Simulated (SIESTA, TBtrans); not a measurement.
# Transport through 13 atomic layers of InAs(001), As-terminated, between Mo(100) leads (relaxed at zero bias, lead layers held), part 3 of 3

Aim: how much does the transmission of 13 atomic layers of InAs(001), As-terminated, between Mo(100) leads (relaxed at zero bias, lead layers held) hang on the level of theory, and what does each level cost? The current runs along the third cell vector; the first and last atoms are layers of the leads.

SIESTA 5.4.2 and TBtrans 5.4.2; PBE, numerical atomic orbitals (DZP), PseudoDojo norm-conserving files converted to PSML; other levels are named step by step (the session's first sound run).

So far, conductance (G₀): step 5 (transmission at zero bias, case PBE, DZP, periodic) 0.101. Also open channels of the lead: step 5 3.32.

**6. Self-consistent junction, 0 V, case basis SZP**

This step: PBE, numerical atomic orbitals (SZP), PseudoDojo norm-conserving files converted to PSML; periodic run of the junction (SIESTA 5.4.2).

Changed here: basis SZP. A smaller basis is cheaper as a rule and a larger one more complete; the conductance shows what that is worth. The electrode was run again at this level first.

DEV.fdf

```
SystemLabel DEV
NumberOfAtoms 39
NumberOfSpecies 3
%block ChemicalSpeciesLabel
  1 42 Mo
  2 33 As
  3 49 In
%endblock ChemicalSpeciesLabel
LatticeConstant 1.0 Ang
%block LatticeVectors
  4.468915 0.000000 0.000000
  0.000000 4.468915 0.000000
  0.000000 0.000000 40.586815
%endblock LatticeVectors
AtomicCoordinatesFormat Ang
%block AtomicCoordinatesAndAtomicSpecies
  0.000000 0.000000 0.790000 1
  2.234457 2.234457 0.790000 1
  2.234457 0.000000 2.370000 1
  0.000000 2.234457 2.370000 1
  0.000000 0.000000 3.950000 1
  2.234457 2.234457 3.950000 1
  2.234457 0.000000 5.530000 1
  0.000000 2.234457 5.530000 1
  -0.000000 -0.000000 7.088832 1
  2.234458 2.234458 7.149861 1
  2.234457 -0.000000 8.639971 1
  -0.000000 2.234457 8.591381 1
  -0.000000 -0.000000 9.997467 2
  2.234457 -0.000000 11.883567 3
  2.234457 2.234457 13.435379 2
  -0.000000 2.234457 14.984028 3
  -0.000000 -0.000000 16.485528 2
  2.234457 -0.000000 17.998534 3
  2.234457 2.234457 19.503320 2
  -0.000000 2.234458 21.007842 3
  -0.000000 0.000000 22.520796 2
  2.234457 0.000000 24.022496 3
  2.234457 2.234458 25.571567 2
  -0.000001 2.234457 27.125771 3
  -0.000001 -0.000000 29.019506 2
  2.234457 -0.000001 30.432412 1
  -0.000001 2.234457 30.384663 1
  0.000000 -0.000001 31.931239 1
  2.234457 2.234457 31.867390 1
  2.234462 0.000001 33.511553 1
  0.000001 2.234457 33.522139 1
  0.000000 0.000000 35.056815 1
  2.234457 2.234457 35.056815 1
  2.234457 0.000000 36.636815 1
  0.000000 2.234457 36.636815 1
  0.000000 0.000000 38.216815 1
  2.234457 2.234457 38.216815 1
  2.234457 0.000000 39.796815 1
  0.000000 2.234457 39.796815 1
%endblock AtomicCoordinatesAndAtomicSpecies
XC.Functional GGA
XC.Authors PBE
PAO.BasisSize SZP
PAO.EnergyShift 0.01 Ry
PAO.SplitNorm 0.15
Mesh.Cutoff 300 Ry
ElectronicTemperature 300 K
Spin non-polarized
MaxSCFIterations 200
SCF.MustConverge true
SCF.DM.Tolerance 0.0001
SCF.H.Tolerance 0.001 eV
SCF.Mixer.Method Pulay
SCF.Mixer.Weight 0.05
SCF.Mixer.History 10
WriteMullikenPop 1
%block kgrid.MonkhorstPack
  6 0 0 0.0
  0 6 0 0.0
  0 0 2 0.0
%endblock kgrid.MonkhorstPack
%block TS.Elecs
  Left
  Right
%endblock TS.Elecs
%block TS.Elec.Left
  HS ELEC.TSHS
  DM-init bulk
  chemical-potential Left
  semi-inf-direction -A3
  electrode-position 1
  bulk true
  Eta 0.0001 eV
  Out-of-core true
  tbt.Out-of-core false
%endblock TS.Elec.Left
%block TS.Elec.Right
  HS ELEC.TSHS
  DM-init bulk
  chemical-potential Right
  semi-inf-direction +A3
  electrode-position end -1
  bulk true
  Eta 0.0001 eV
  Out-of-core true
  tbt.Out-of-core false
%endblock TS.Elec.Right
%block TS.ChemPots
  Left
  Right
%endblock TS.ChemPots
%block TS.ChemPot.Left
  mu V/2
  contour.eq
    begin
      C-Left
      T-Left
    end
%endblock TS.ChemPot.Left
%block TS.Contour.C-Left
  part circle
  from -80.0 eV + V/2 to -10 kT + V/2
  points 40
  method g-legendre
%endblock TS.Contour.C-Left
%block TS.Contour.T-Left
  part tail
  from prev to inf
  points 10
  method g-fermi
%endblock TS.Contour.T-Left
%block TS.ChemPot.Right
  mu -V/2
  contour.eq
    begin
      C-Right
      T-Right
    end
%endblock TS.ChemPot.Right
%block TS.Contour.C-Right
  part circle
  from -80.0 eV - V/2 to -10 kT - V/2
  points 40
  method g-legendre
%endblock TS.Contour.C-Right
%block TS.Contour.T-Right
  part tail
  from prev to inf
  points 10
  method g-fermi
%endblock TS.Contour.T-Right
TS.Elecs.Neglect.Principal true
TS.Contours.Eq.Pole 2.5 eV
%block TS.Contours.nEq
  neq
%endblock TS.Contours.nEq
%block TS.Contour.nEq.neq
  part line
  from -|V|/2 - 5 kT to |V|/2 + 5 kT
  delta 0.02 eV
  method mid-rule
%endblock TS.Contour.nEq.neq
Diag.ParallelOverK true
SaveElectrostaticPotential true
DM.UseSaveDM true
SolutionMethod diagon
TS.HS.Save true
```

The run is started by

```console
> OMP_NUM_THREADS=1 mpirun -n 4 siesta DEV.fdf > szp.scf0.out
```

The program printed:

```text
[...]
initatomlists: Number of atoms, orbitals, and projectors:     39   520   702
siesta: k-grid: Number of k-points = 46
Attempting to read DM from file... Failed...
InitMesh: MESH = 48 x 48 x 432 = 995328
[...]
iscf     Eharris(eV)        E_KS(eV)     FreeEng(eV)     dDmax    Ef(eV) dHmax(eV)
[...]
scf:   28   -80732.587270   -80732.587268   -80732.629036  0.000061 -3.495836  0.001820
   scf:   29   -80732.587271   -80732.587269   -80732.629037  0.000024 -3.495848  0.001162
   scf:   30   -80732.587273   -80732.587271   -80732.629037  0.000018 -3.495842  0.001157
   scf:   31   -80732.587275   -80732.587273   -80732.629037  0.000026 -3.495846  0.000683
[...]
SCF Convergence by DM+H criterion
max |DM_out - DM_in|         :     0.0000261892
max |H_out - H_in|      (eV) :     0.0006833603
SCF cycle converged after 31 iterations
siesta:         Total =  -80732.587273
siesta:         Fermi =      -3.495846
Job completed
```

The job ended after 4.8 min (4 MPI ranks of Arm Neoverse V1, shared host; peak memory 1.5 GiB).

This step gave:

| Item | Value |
| --- | --- |
| free energy | -80732.6290 eV |
| Fermi energy | -3.496 eV |
| orbitals | 520 |
| lead step | 6.00e-4 eV |

Counted from each run's Fermi level, the end layer's on-site energies lie 6.0e-4 eV from those of the bulk electrode, a small step on average. The largest force on an atom between the electrode layers is 0.51 eV/Å.

**7. Transmission at zero bias, case basis SZP**

This step: PBE, numerical atomic orbitals (SZP), PseudoDojo norm-conserving files converted to PSML; Hamiltonian of the periodic cell between leads' self-energies (TBtrans 5.4.2).

TBT.fdf

```
TS.Voltage 0 eV
TBT.HS DEV.TSHS
%block TBT.k
  12 0 0 0.0
  0 12 0 0.0
  0 0 1 0.0
%endblock TBT.k
%block TBT.Contour.line
  from -1.02 eV to 1.02 eV
  delta 0.04 eV
  method mid-rule
%endblock TBT.Contour.line
TBT.T.Bulk true
TBT.DOS.Gf true
TBT.T.Eig 0
TBT.Elecs.Eta 0.0001 eV
%include DEV.fdf
```

The run is started by

```console
> OMP_NUM_THREADS=1 mpirun -n 4 tbtrans TBT.fdf > szp.tbt0.out
```

The program printed:

```text
[set-up: chosen lines alone; mixer, timer, moment and ruler lines and repeats of a warning are left out throughout]
                           *  WELCOME TO TBtrans  *
reinit: Reading from file TBT.fdf
reinit: System Label: DEV
tbt: Number of transport k-points = 74
tbt: Electronic temperature (reference)             =  300.0000 K
tbt: No applied bias
tbt:           >> Electrodes <<
tbt: >> Left
tbt:   Chemical shift                               =    0.000000 eV
tbt:   Electronic temperature                       =  300.000000 K
[...]
Overlap          :  S(85,5207)|@R=2 = -0.528E-11
 Right principal cell is extending out with 128 elements:
    Atom 1 connects with atom 7
    Orbital 7 connects with orbital 85
    Hamiltonian value: |H(7,7885)|@R=-2 =  0.431E-06 eV
    Overlap          :  S(7,7885)|@R=-2 = -0.528E-11
Region (23): [A]-device
  [ 9 -- 31 ]
  [ 1 -- 8 ]
  [ 9 -- 14 ]
  [ 32 -- 39 ]
  [ 24 -- 31 ]
Region (4): [TRI] device region
tbt: [memory] sum of electrode and sparse: 11.543 MB
tbt: Estimated file size of DEV.TBT.nc: 7.538 MB
[...]
Currents (ensure entire Fermi function window):
Left -> Right, V [V] / I [A]:  0.00000     V /  0.00000     A
Left -> Right, V [V] / P [W]:  0.00000     V /  0.00000     W
```

It took 2.2 min on 4 MPI ranks; peak memory 0.22 GiB.

This step gave:

| Property | Result |
| --- | --- |
| transmission at the Fermi level | 0.1084 |
| conductance | 0.09708 G₀ |
| conductance per area | 3.77e13 S/m² |

One spin. Table of transmission by energy, zero at the Fermi level:

```
energy (eV)  transmission
     -1.000        0.0117
     -0.920        0.0194
     -0.800       0.00210
     -0.720        0.0119
     -0.600        0.0103
     -0.520       0.00896
     -0.440       0.00849
     -0.400        0.0348
     -0.320        0.0119
     -0.240        0.0195
     -0.160        0.0519
     -0.040         0.130
      0.000         0.108
      0.040        0.0757
      0.160        0.0156
      0.240       0.00630
      0.320        0.0328
      0.440        0.0483
      0.520        0.0539
      0.600         0.108
      0.720         0.121
      0.800         0.224
      0.920         0.317
      0.960         0.331
      1.000         0.320
```

The conductance is 0.0971 G0, 4.3 % under that of the case PBE, DZP, periodic. That is a thermal mean; T at the Fermi level itself gives 0.108 G0, and T(E) is not smooth near it. Per area that is a resistance of 0.0265 Ω µm².

**8. The ladder of levels**

This step: transmission of one junction over levels of basis, functional and code, with cost (SIESTA post-processed).

The levels are set side by side. They share one geometry, unless a row names other leads, so they differ by the settings that each row names.

Times from shared hosts. Ladder, by row:

```
             level  program  T at E_F, sum over listed spins  conductance (G0)  r.m.s. of T(E) from the first row  core-minutes, all zero-bias steps
PBE, DZP, periodic  TBtrans                           0.1198            0.1015                                  0                              72.75
         basis SZP  TBtrans                           0.1084           0.09708                            0.01258                              29.17
```

1e-10 stands for smaller values and for energies where a level's lead has no channel. The transmission by energy, zero at the Fermi level:

```
energy (eV)  PBE, DZP, periodic  basis SZP
     -1.000              0.0744     0.0117
     -0.960              0.0116    0.00733
     -0.880              0.0248    0.00385
     -0.840             0.00365    0.00214
     -0.800             0.00231    0.00210
     -0.720              0.0136     0.0119
     -0.680             0.00450    0.00363
     -0.640              0.0238    0.00844
     -0.560             0.00532    0.00385
     -0.520              0.0119    0.00896
     -0.440              0.0139    0.00849
     -0.400             0.00852     0.0348
     -0.360             0.00811    0.00500
     -0.280              0.0236     0.0208
     -0.240              0.0206     0.0195
     -0.200              0.0317     0.0291
     -0.120              0.0882     0.0776
     -0.080              0.0979     0.0873
     -0.040               0.131      0.130
      0.000               0.120      0.108
      0.040              0.0732     0.0757
      0.080              0.0531     0.0565
      0.120              0.0330     0.0331
      0.200              0.0146    0.00915
      0.240             0.00552    0.00630
      0.280              0.0447     0.0170
      0.360              0.0490     0.0398
      0.400              0.0512     0.0496
      0.440              0.0496     0.0483
      0.520              0.0595     0.0539
      0.560              0.0974     0.0827
      0.640               0.112      0.115
      0.680               0.128      0.141
      0.720               0.125      0.121
      0.800               0.234      0.224
      0.840               0.283      0.282
      0.880               0.312      0.306
      0.960               0.330      0.331
      1.000               0.311      0.320
```

**9. Summary of results**

| Quantity | Value |
| --- | --- |
| conductance, PBE, DZP, periodic | 0.101 G₀ |
| conductance, basis SZP | 0.0971 G₀ |
| largest force component left on a free atom in the relaxation shown, at its settings | 0.0752 eV/Å |

What this shows: The conductance is 0.101 G0 by PBE, DZP, periodic and spans 0.0971 (basis SZP) to 0.101 G0 (PBE, DZP, periodic) over the 2 levels of the ladder counted here; side tests aren't counted. So the choice hardly matters here. In the case PBE, DZP, periodic the junction passes 3.1 % of what the lead's channels allow. Among rungs that give a conductance the cost spans 29 to 73 core-minutes on shared hosts, where costs within about 30 % count as alike and the number of cycles enters too; among the ladder's rungs the cheapest within 10 % of the conductance by PBE, DZP, periodic is basis SZP, a match at the Fermi level that need not hold over the whole curve. In the case PBE, DZP, periodic T(E) doesn't run one way near the Fermi level; it lies from 0.053 to 0.13 within 0.08 eV. The transverse mesh and the energy step were not refined, so the conductance is not shown to be converged. The barrier is strained to the lead's lattice, with one termination and registry; semilocal functionals give it too small a gap. Of the session's 8 records, 1 is not shown: repeated electrode runs and relaxations, cycles of the same form as earlier ones, some side tests of settings, or summaries that rest on unsound runs.

[Logs are printed without paths, hosts, clocks, repeated set-up lines and the standing remarks that a program may print on its own settings, such as how far it seeks lower states.]

[Hosts, paths, dates, database ids (printed as entryN), source tags and the programs' standing remarks are cut or masked in the printed files.]

[The hand estimate by Mott's formula is printed only where it lies within 25 % of the full integral.]
